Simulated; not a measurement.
**Al(100) + 3 layers Pt(100) / 5.0 Å vacuum / Al(100) under bias**

Aim: the current through Al(100) + 3 layers Pt(100) / 5.0 Å vacuum / Al(100) against voltage, with the density solved under bias.

Method: plane-wave DFT, PBE, PAW files; density and current solved under bias between two reservoirs (Landauer), atoms on ideal sites.

### 1. The structure

The cell holds 27 atoms: 24 Al and 3 Pt. Cell: a = 2.862 Å, b = 2.862 Å, c = 69.141 Å, α = 90.0°, β = 90.0°, γ = 90.0°. It derives from Al and Pt. Regions: left lead, 15 atoms (12 Al and 3 Pt); right lead, 12 atoms (12 Al). Vacuum lies along c.

### 2. Under bias

The density is solved on a 7×7 mesh with one point along the slab's normal, since vacuum closes the cell; the transmission takes a finer 14×14 mesh, because tunnelling weighs small parts of the zone. The current is taken at 300 K, and the energy step of 0.036 eV resolves that Fermi function; the density is filled with the wider smearing of 0.1 eV, which the coarser mesh needs. The outer part of each lead acts as a reservoir. Both signs of the bias are run because the two electrodes differ.

input.yaml

```yaml
crystal:
  lattice:
    - [2.862347037, 0.0, 0.0]
    - [0.0, 2.862347037, 0.0]
    - [0.0, 0.0, 69.1410813693]
  atoms:
    - { symbol: Al, position: [0.0, 0.0, 0.1012422696] }
    - { symbol: Al, position: [0.5, 0.5, 0.1305155317] }
    - { symbol: Al, position: [0.0, 0.0, 0.1597887939] }
    - { symbol: Al, position: [0.5, 0.5, 0.189062056] }
    - { symbol: Al, position: [0.0, 0.0, 0.2183353182] }
    - { symbol: Al, position: [0.5, 0.5, 0.2476085803] }
    - { symbol: Al, position: [0.0, 0.0, 0.2768818425] }
    - { symbol: Al, position: [0.5, 0.5, 0.3061551046] }
    - { symbol: Al, position: [0.0, 0.0, 0.3354283668] }
    - { symbol: Al, position: [0.5, 0.5, 0.3647016289] }
    - { symbol: Al, position: [0.0, 0.0, 0.3939748911] }
    - { symbol: Al, position: [0.5, 0.5, 0.4232481532] }
    - { symbol: Pt, position: [0.0, 0.0, 0.4511950154] }
    - { symbol: Pt, position: [0.5, 0.5, 0.4778154777] }
    - { symbol: Pt, position: [0.0, 0.0, 0.5044359399] }
    - { symbol: Al, position: [0.0, 0.0, 0.5767518468] }
    - { symbol: Al, position: [0.5, 0.5, 0.6060251089] }
    - { symbol: Al, position: [0.0, 0.0, 0.6352983711] }
    - { symbol: Al, position: [0.5, 0.5, 0.6645716332] }
    - { symbol: Al, position: [0.0, 0.0, 0.6938448954] }
    - { symbol: Al, position: [0.5, 0.5, 0.7231181575] }
    - { symbol: Al, position: [0.0, 0.0, 0.7523914197] }
    - { symbol: Al, position: [0.5, 0.5, 0.7816646818] }
    - { symbol: Al, position: [0.0, 0.0, 0.810937944] }
    - { symbol: Al, position: [0.5, 0.5, 0.8402112061] }
    - { symbol: Al, position: [0.0, 0.0, 0.8694844683] }
    - { symbol: Al, position: [0.5, 0.5, 0.8987577304] }
kpoints:
  mp_grid: { grid: [7, 7, 1] }
hamiltonian:
  xc: pbe
scf:
  occupations: { method: fermi_dirac, width: 0.1 }
  max_iter: 80
output:
  current_voltage:
    leads: [[5, 7], [20, 22]]
    bias: [0.5, -0.5, 1.0, -1.0]
    kmesh: [14, 14]
    de: 0.036
    electrode_ends: [14, 15]
  write_potential: true
  write_density: true
  volumetric_format: npy
  elf: true
```

Run with:

```bash
$ dft run input.yaml --threads 4 --pin off --max-ram 15360MiB --backend cpu --events-out ev --progress --plain --runs-dir out
```

Numbers of over 12 decimals in the logs are rounded to 6 here.

The log of the run:

```text
Engine: dft, x86_64-unknown-linux-gnu
Pseudopotentials: kind: paw
Pseudopotential: Al, paw, valence charge 3, recommended cutoff 420 eV (normal), Al.paw
Pseudopotential: Pt, paw, valence charge 18, recommended cutoff 420 eV (normal), Pt.paw
Functional definition: PBE
  parameter kappa = 0.804
  parameter beta = 0.066725
  exchange = pbe_x(kappa = kappa, mu = beta*pi^2/3)
  correlation = pbe_c(beta = beta)
Crystal: 27 atoms, lattice volume = 566.475 Å³
Basis set: ecut = 420 eV, 11067 PW (Γ)
Bands: 90, of which v1, the nominal top of the filled ones, is band 63 counted from 1 (62 counted from 0)
Symmetry: 8 space group operations
Space group: P4mm (ITA 99), of the structure as read, at distance tolerance 8.3e-5 Å
k-points: 10 of 49
Non-local potential: Al, projectors of the file, l = 0: 2, l = 1: 2, l = 2: 1
Non-local potential: Pt, projectors of the file, l = 0: 3, l = 1: 2, l = 2: 2, l = 3: 1
PAW form: soft (Blöchl's): semilocal exchange-correlation on the pseudo side does not see the compensation charge
PAW one-centre angular grid: Al, 110 points (default); XC on 64 Gauss nodes
PAW one-centre angular grid: Pt, 590 points (default); XC on 64 Gauss nodes
Initial density: superposition of atomic densities (neutral atoms: chi_scale 0, normalization atom), corrected by the library's trained network
Initial wavefunctions: pseudopotential atomic-orbital guess
Functional: x = pbe(κ = 0.804, μ = 0.219515), c = pbe(β = 0.066725)
SCF iter   1: F=—  HF=-50468.542259 eV  |F-HF|=—  |Δ(HF+E_count)|=         —  Δρ=1.17e-2  dr2=1.38e2  ethr=1.77e-3  ⟨swp⟩=14.0  Hψ=5635  notcnv=0  defer=25
preconditioner: auto → LDOS  [metal: Δε(μ)=0.068 eV  Ē_g=6.530 eV  σ=0.100 eV  W_gap=0.17  n_scr=46 (ndim 8)  ℏωp=15.8 eV  f_vac=0.159  D(μ)=10.59/eV (n_scr^D=40)  β→1.0]
SCF iter   2: F=—  HF=-50468.059257 eV  |F-HF|=—  |Δ(HF+E_count)|=   4.83e-1  Δρ=5.78e-3  dr2=5.75e0  ethr=1.77e-3  ⟨swp⟩=2.3  Hψ=1117  notcnv=0  defer=41
SCF iter   3: F=—  HF=-50468.029608 eV  |F-HF|=—  |Δ(HF+E_count)|=   2.96e-2  Δρ=1.07e-3  dr2=2.42e-1  ethr=1.77e-3  ⟨swp⟩=1.7  Hψ=846  notcnv=0  defer=41
SCF iter   4: F=—  HF=-50468.028632 eV  |F-HF|=—  |Δ(HF+E_count)|=   9.75e-4  Δρ=3.10e-4  dr2=2.77e-3  ethr=1.92e-4  ⟨swp⟩=1.1  Hψ=823  notcnv=0  defer=51
SCF iter   5: F=—  HF=-50468.028731 eV  |F-HF|=—  |Δ(HF+E_count)|=   9.89e-5  Δρ=1.27e-4  dr2=1.10e-3  ethr=2.20e-6  ⟨swp⟩=2.2  Hψ=1199  notcnv=0  defer=51
SCF iter   6: F=—  HF=-50468.028705 eV  |F-HF|=—  |Δ(HF+E_count)|=   2.65e-5  Δρ=6.48e-5  dr2=8.96e-5  ethr=8.71e-7  ⟨swp⟩=1.4  Hψ=898  notcnv=0  defer=51
SCF iter   7: F=—  HF=-50468.028577 eV  |F-HF|=—  |Δ(HF+E_count)|=   1.27e-4  Δρ=2.15e-5  dr2=9.08e-6  ethr=7.11e-8  ⟨swp⟩=2.0  Hψ=1209  notcnv=0  defer=41
SCF iter   8: F=—  HF=-50468.028577 eV  |F-HF|=—  |Δ(HF+E_count)|=   2.15e-7  Δρ=1.04e-5  dr2=2.00e-6  ethr=7.21e-9  ⟨swp⟩=2.2  Hψ=1340  notcnv=0  defer=41
SCF iter   9: F=—  HF=-50468.028577 eV  |F-HF|=—  |Δ(HF+E_count)|=   1.08e-7  Δρ=5.92e-6  dr2=1.06e-6  ethr=1.59e-9  ⟨swp⟩=2.0  Hψ=1216  notcnv=0  defer=41
SCF iter  10: F=—  HF=-50468.028577 eV  |F-HF|=—  |Δ(HF+E_count)|=   2.63e-8  Δρ=3.36e-6  dr2=2.77e-7  ethr=8.41e-10  ⟨swp⟩=1.3  Hψ=825  notcnv=0  defer=41
SCF iter  11: F=-50468.028577 eV  HF=-50468.028577 eV  |F-HF|=2.51e-8  |Δ(HF+E_count)|=   7.20e-9  Δρ=1.23e-6  dr2=2.74e-8  ethr=7.94e-11  ⟨swp⟩=22.4  Hψ=3905  notcnv=0
SCF 1 converged in 11 iterations: F = -50468.028577 eV  dr2 = 2.74e-8
  greatest PAW one-centre occupation: 1.000 electrons in one spin orbital (limit 2), on the Pt atom at site 13 (counted from 0), in its partial waves of l = 0
bias +0 V, iteration  1: dr2 1.85e-1 eV, mean Fermi level 6.4883 eV
bias +0 V, iteration  2: dr2 4.99e-4 eV, mean Fermi level 6.4837 eV
bias +0 V, iteration  3: dr2 1.29e-4 eV, mean Fermi level 6.4836 eV
bias +0 V, iteration  4: dr2 3.33e-5 eV, mean Fermi level 6.4834 eV
bias +0 V, iteration  5: dr2 5.61e-6 eV, mean Fermi level 6.4833 eV
bias +0 V, iteration  6: dr2 9.05e-8 eV, mean Fermi level 6.4832 eV
bias +0.5 V, iteration  1: dr2 1.21e2 eV, mean Fermi level 6.3936 eV
bias +0.5 V, iteration  2: dr2 1.65e1 eV, mean Fermi level 6.4368 eV
bias +0.5 V, iteration  3: dr2 5.57e-2 eV, mean Fermi level 6.4632 eV
bias +0.5 V, iteration  4: dr2 1.54e-3 eV, mean Fermi level 6.4649 eV
bias +0.5 V, iteration  5: dr2 1.79e-4 eV, mean Fermi level 6.4647 eV
bias +0.5 V, iteration  6: dr2 4.89e-5 eV, mean Fermi level 6.4644 eV
bias +0.5 V, iteration  7: dr2 3.03e-6 eV, mean Fermi level 6.4646 eV
bias +0.5 V, iteration  8: dr2 2.94e-7 eV, mean Fermi level 6.4646 eV
bias +0.5 V, iteration  9: dr2 2.26e-7 eV, mean Fermi level 6.4646 eV
bias +0.5 V, iteration 10: dr2 6.14e-9 eV, mean Fermi level 6.4646 eV
bias -0.5 V, iteration  1: dr2 2.23e-2 eV, mean Fermi level 6.5026 eV
bias -0.5 V, iteration  2: dr2 8.33e-4 eV, mean Fermi level 6.5038 eV
bias -0.5 V, iteration  3: dr2 7.72e-6 eV, mean Fermi level 6.5040 eV
bias -0.5 V, iteration  4: dr2 3.86e-6 eV, mean Fermi level 6.5042 eV
bias -0.5 V, iteration  5: dr2 1.92e-7 eV, mean Fermi level 6.5042 eV
bias -0.5 V, iteration  6: dr2 1.97e-8 eV, mean Fermi level 6.5042 eV
bias +1 V, iteration  1: dr2 1.16e0 eV, mean Fermi level 6.4503 eV
bias +1 V, iteration  2: dr2 6.61e-2 eV, mean Fermi level 6.4478 eV
bias +1 V, iteration  3: dr2 2.96e-3 eV, mean Fermi level 6.4491 eV
bias +1 V, iteration  4: dr2 2.67e-4 eV, mean Fermi level 6.4490 eV
bias +1 V, iteration  5: dr2 2.25e-4 eV, mean Fermi level 6.4483 eV
bias +1 V, iteration  6: dr2 4.41e-5 eV, mean Fermi level 6.4484 eV
bias +1 V, iteration  7: dr2 9.79e-6 eV, mean Fermi level 6.4486 eV
bias +1 V, iteration  8: dr2 1.12e-6 eV, mean Fermi level 6.4486 eV
bias +1 V, iteration  9: dr2 1.32e-7 eV, mean Fermi level 6.4486 eV
bias +1 V, iteration 10: dr2 6.95e-9 eV, mean Fermi level 6.4487 eV
bias -1 V, iteration  1: dr2 6.52e-1 eV, mean Fermi level 6.5247 eV
bias -1 V, iteration  2: dr2 7.70e-3 eV, mean Fermi level 6.5228 eV
bias -1 V, iteration  3: dr2 3.70e-3 eV, mean Fermi level 6.5255 eV
bias -1 V, iteration  4: dr2 1.14e-4 eV, mean Fermi level 6.5254 eV
bias -1 V, iteration  5: dr2 4.99e-6 eV, mean Fermi level 6.5258 eV
bias -1 V, iteration  6: dr2 5.21e-7 eV, mean Fermi level 6.5260 eV
bias -1 V, iteration  7: dr2 7.15e-8 eV, mean Fermi level 6.5260 eV
transmission: 152 of 1512 steps passed
transmission: 304 of 1512 steps passed
[...]
transmission: 1512 of 1512 steps passed
WARN: The output density's exchange-correlation potential varies sharply where the density is thin. Do not read a vacuum level from v_tot or v_xc, or from such a field of the output density. On a cell that repeats whose density bears no net charge and no dipole along the vacuum's axis use v_es (v_loc + v_h of the components); under efield.dipole_correction with no amplitude use v_es + v_field, which holds any externa [...]
SCF converged after 11 iterations
Free energy (F): -50468.028577 eV
Harris-Foulkes:  -50468.028577 eV  (|F-HF|=2.51e-8)
Internal energy: -50467.594026 eV  (E = F + TS)
E sigma→0 (E₀):  -50467.811301 eV
Entropy (-TS):   -0.434551 eV (-16.094 meV/atom)
Fermi energy:    6.488973 eV
--- Per-component energies (eV) ---
  E_band       = -1126.369212
  E_kinetic    = 2449.446749
  E_local      = -316443.952243  (includes V_loc(G=0)·N_el)
  E_nonlocal   = 848.265365
  E_hartree    = 157284.151573
  E_xc         = -1732.591832
  E_vxc        = -1594.920184  (∫ρ·V_xc dr)
  E_paw        = -39577.928894  (= ΣΔE_a)
  E_vpaw       = -953.470987  (= ΣTr[D̂ρ^β])
  E_aug_tail   = 0.000551  (compensation charges beyond the density's cutoff)
  E_ewald      = 146705.014705
  E_smearing   = -0.434551  (= −TS)
  E_closure    = 0.000000  (closes the sum)
  Σ components = -50468.028577   (vs F -50468.028577, Δ=0.00e0)
--- Band table (eV; the first three rows and the last of 10) ---
  k-point 0: bands = [... 59 lower, 7.9652, 8.6044, 8.8489, 9.8234, 9.9403, 10.6304, 10.8455, 11.5316, ... 23 higher]
  k-point 1: bands = [... 59 lower, 8.0887, 8.1328, 8.2837, 8.3190, 8.4301, 8.4890, 8.7855, 8.8818, ... 23 higher]
  k-point 2: bands = [... 59 lower, 5.5646, 5.6987, 5.7833, 6.1924, 6.2874, 6.3585, 6.5865, 6.8306, ... 23 higher]
  k-point 9: bands = [... 59 lower, 5.9985, 6.1365, 6.3168, 6.3426, 6.3469, 6.4954, 6.5033, 6.5179, ... 23 higher]
--- Current–voltage curve ---
  leads      : [5, 7] from 7.00 to 29.26 and [20, 22] from 39.88 to 62.14 Å, reservoirs outside 21.17 and 47.97
  electrodes : end at 34.88 and 39.88 Å
  density    : 142 bands, filled at a thermal energy of 1.000e-1 eV; current at 300 K
  bias (V)   current (A)   every other point   every other energy   edges, levels   drop (V)   electrons moved   misfit (meV)   iterations
        +0      0.0000e0            0.0000e0             0.0000e0        0.0000e0     +0.000            0.00e0           66.8   6
      +0.5     1.3639e-6           1.9158e-6            1.3584e-6       1.1828e-9     +0.484           8.61e-3           64.9   10
      -0.5    -1.3597e-6          -7.4208e-7           -1.3543e-6      1.2242e-10     -0.485          -9.46e-3           65.4   6
        +1     3.6816e-6           4.5014e-6            3.6518e-6      9.4246e-10     +0.954           1.54e-2           60.8   10
        -1    -1.7459e-6          -1.5788e-6           -1.7398e-6      1.6491e-10     -0.973          -1.88e-2           65.8   7
  At 0 V the conductance is 2.0279e-6 S, 2.4751e13 S/m².
```

Run time: 5.1 min. Hardware: 4 threads of Intel Xeon Platinum 8488C (Sapphire Rapids), shared host; peak memory 2.3 GiB.

Reading the cycles: dr2 is the Hartree energy of the density residual (eV), the measure of convergence; HF is the Harris–Foulkes estimate of the energy, which meets the free energy F at convergence.

This step gave:

| Item | Value |
| --- | --- |
| free energy | -50468.0286 eV |
| energy at zero smearing | -50467.8113 eV |
| Fermi energy | 6.489 eV |
| conductance at 0 V | 2.48e13 S/m² |
| conductance at 0 V per cell | 0.02617 G₀ |
| current at 0.5 V | 1.36e-6 A |
| voltage drop at 0.5 V | 0.4836 V |
| current at -0.5 V | -1.36e-6 A |
| voltage drop at -0.5 V | -0.4852 V |
| current at 1 V | 3.68e-6 A |
| voltage drop at 1 V | 0.9539 V |
| current at -1 V | -1.75e-6 A |
| voltage drop at -1 V | -0.9733 V |
| cell area | 8.193 Å² |
| I/V at the lowest positive bias, per cell | 0.03521 G₀ |

Cell area 8.193 Å². Table of current through one cell, I by bias:

```csv
bias (V),"current through one cell, I (μA)"
-1.000,-1.75
-0.500,-1.36
0.000,0
0.500,1.36
1.000,3.68
```

Curves for up to five of the biases; the window between the two Fermi levels is ±V/2. Transmission per spin, zone mean against energy, zero at the mean Fermi level; read off at these points:

```csv
energy (eV),0 V,0.5 V,-0.5 V,1 V,-1 V
-0.792,-,-,-,0.00938,0.0144
-0.720,-,-,-,0.00942,0.0152
-0.648,-,-,-,0.0193,0.00811
-0.540,-,0.0267,0.0146,0.0226,0.0108
-0.468,-,0.0576,0.0195,0.0227,0.0227
-0.396,-,0.0870,0.0130,0.0249,0.0294
-0.324,-,0.0496,0.0235,0.0296,0.0184
-0.252,0.0155,0.0418,0.0233,0.0609,0.0190
-0.144,0.0251,0.0290,0.0338,0.0647,0.0169
-0.108,0.0309,0.0244,0.0275,0.0700,0.0177
-0.072,0.0239,0.0231,0.0275,0.0520,0.0219
0.000,0.0269,0.0402,0.0331,0.0743,0.0227
0.072,0.0327,0.0269,0.0519,0.0612,0.0240
0.144,0.0314,0.0383,0.0239,0.0269,0.0257
0.252,0.0431,0.0462,0.0262,0.0225,0.0236
0.324,-,0.0539,0.0320,0.0334,0.0196
0.396,-,0.0399,0.0498,0.0347,0.0188
0.468,-,0.0343,0.0670,0.0549,0.0194
0.540,-,0.0386,0.0527,0.0600,0.0271
0.648,-,-,-,0.0410,0.0271
0.720,-,-,-,0.0438,0.0328
0.792,-,-,-,0.0439,0.0299
```

The open channels of the leads at 0 V, zone mean by energy, zero at the Fermi level:

```csv
energy (eV),channels left,channels right
-0.288,1.62,1.62
-0.252,1.54,1.54
-0.216,1.56,1.56
-0.180,1.56,1.60
-0.144,1.60,1.60
-0.108,1.62,1.62
-0.072,1.66,1.66
-0.036,1.64,1.66
0.000,1.70,1.62
0.036,1.62,1.62
0.072,1.62,1.62
0.108,1.70,1.70
0.144,1.68,1.68
0.180,1.67,1.67
0.216,1.71,1.63
0.252,1.63,1.63
0.288,1.63,1.63
```

Hartree potential energy less that at 0 V, planar mean against z:

```csv
z (Å),0.5 V (eV),-0.5 V (eV),1 V (eV),-1 V (eV)
0,-0.0305,0.0113,-0.0621,0.0150
5,0.208,-0.218,0.416,-0.443
10,0.231,-0.226,0.463,-0.450
15,0.229,-0.229,0.457,-0.458
20,0.226,-0.217,0.451,-0.435
25,0.225,-0.223,0.448,-0.445
30,0.217,-0.222,0.416,-0.442
35,0.223,-0.225,0.428,-0.446
40,-0.260,0.264,-0.509,0.527
45,-0.261,0.265,-0.508,0.534
50,-0.255,0.267,-0.502,0.536
55,-0.271,0.270,-0.533,0.540
60,-0.262,0.271,-0.523,0.542
65,-0.230,0.213,-0.459,0.422
```

ELF in the ca plane at fractional y = 0.000, with atoms of Al and Pt within 0.2 Å of it. It is the smooth field of the valence electrons, not physical close to the nuclei.

Ten even steps from '0' (0.01) to '9' (0.67), each cell a mean:
```
72112764346730116643345899953213589997431002
87336976557874369754454688643223357875321001
99889987778998899876654444333333334443320001
89999888888888999887765433333333333443210000
89999988888899999887664433333333333443310000
98668986667987689865554466433323345654321001
84114875446851037743445799843223479986431001
61221664235721305632346999963213589997431002
```
Columns run along c (16.0 Å, from fractional 0.32 to 0.55 of the cell), rows up along a (2.9 Å). Atoms in or near the plane, at fractional coordinates: Al at (0.34, 0.00), Al at (0.39, 0.00), Pt at (0.45, 0.00), Pt at (0.50, 0.00).

Electrostatic potential energy in the ca plane at fractional y = 0.000, with atoms of Al and Pt within 0.2 Å of it. With pseudopotentials it is smooth inside the atoms' cores, unlike the true potential.

Ten even steps from '0' (-66 eV) to '9' (11 eV), each cell a mean:
```
87887799999877877999997200169999830016999999
87777899999877778999998532589999863248999999
98888999999988889999999877899999987789999999
99999999999999999999999999999999999999999999
99889999999998899999999988999999998899999999
98778899999987778999999755789999975568999999
87777899999877778999997300379999841027999999
77887799999878877999996100169999720005999999
```
Columns run along c (16.0 Å, from fractional 0.32 to 0.55 of the cell; values clipped at the 3rd and 97th percentile), rows up along a (2.9 Å). Atoms in or near the plane, at fractional coordinates: Al at (0.34, 0.00), Al at (0.39, 0.00), Pt at (0.45, 0.00), Pt at (0.50, 0.00).

Valence density in the ca plane at fractional y = 0.000, with atoms of Al and Pt within 0.2 Å of it. It is the smooth field of the valence electrons, not physical close to the nuclei.

Ten steps, logarithmic in the rise over the least value, from '0' (0 e/Å³) to '9' (11 e/Å³), each cell a mean:
```
21111211111211112111125899852212479986210000
22112221111221122211123677642222357764200000
22222222222222222211222344332222234442100000
22222222222222222222222233222222223321100000
22222222222222222222222333322222233332100000
22222221112222222211123566532222346653100000
21111211111221112211124789742222478985210000
21001211111211012111125899853112489996310000
```
Columns run along c (16.0 Å, from fractional 0.32 to 0.55 of the cell), rows up along a (2.9 Å). Atoms in or near the plane, at fractional coordinates: Al at (0.34, 0.00), Al at (0.39, 0.00), Pt at (0.45, 0.00), Pt at (0.50, 0.00).

The biased cycles converged, and the potential of a lead differs from one period to the next by at most 67 meV, more than the few hundredths of an eV wanted.

By hand: at 1 V the transmission averages 0.0476 per spin between −V/2 and V/2, so I ≈ G0 T V = 7.748×10⁻⁵ S × 0.0476 × 1 V = 3.7e-6 A, against 3.7e-6 A from the program's sum.

### 3. Differences of the sweep

This step: plane-wave DFT, PBE, PAW files; density and current solved under bias between two reservoirs (Landauer), differences of the sweep.

The dI/dV by differences by bias:

```csv
bias (V),dI/dV by differences (G0 a cell)
-0.750,0.00997
-0.250,0.0351
0.250,0.0352
0.750,0.0598
```

Rectification, by row:

```csv
|V| (V),I(+V) / |I(-V)|
0.5,1.003
1,2.109
```

### 4. Outcome

| Quantity | Value |
| --- | --- |
| conductance at 0 V | 2.5e13 S/m² |
| current density at -1 V | -2.13e13 A/m² |
| current density at -0.5 V | -1.66e13 A/m² |
| current density at 0.5 V | 1.66e13 A/m² |
| current density at 1 V | 4.49e13 A/m² |
| voltage drop at 1 V | 0.954 V |

The junction passes 4.5e13 A/m² at 1 V and has a conductance of 2.5e13 S/m² at 0 V. With 0.026 G0 per surface cell the junction is in the tunnelling regime. 95.4 % of the bias falls between the cuts in the two leads at 1 V, the rest at the reservoirs. From 0.5 to 1 V in size, I/V changes by a factor of 1.3 on the positive branch (superlinear) and 0.64 on the negative one (sublinear). The conductance at 0 V is 0.74 times I/V at 0.5 V: the 0 V transmission averaged over ±0.25 eV is 0.027; the step from there to 0.035 is the change of the transmission under bias. The leads' potential fails to repeat by up to 67 meV, more than the few hundredths of an eV wanted. On every other k-point the current differs by up to 45 % (at -0.5 V), so the mesh isn't converged. Spin-orbit coupling is left out, which matters for Pt. Pt(100) is stretched by 3.2 % in plane to fit Al(100), at its own atomic volume.

[Logs are printed without paths, hosts, clocks, repeated set-up lines and the standing remarks that a program may print on its own settings, such as how far it seeks lower states.]

[Hosts, paths, dates, database ids (printed as entryN), source tags and the programs' standing remarks are cut or masked in the printed files.]
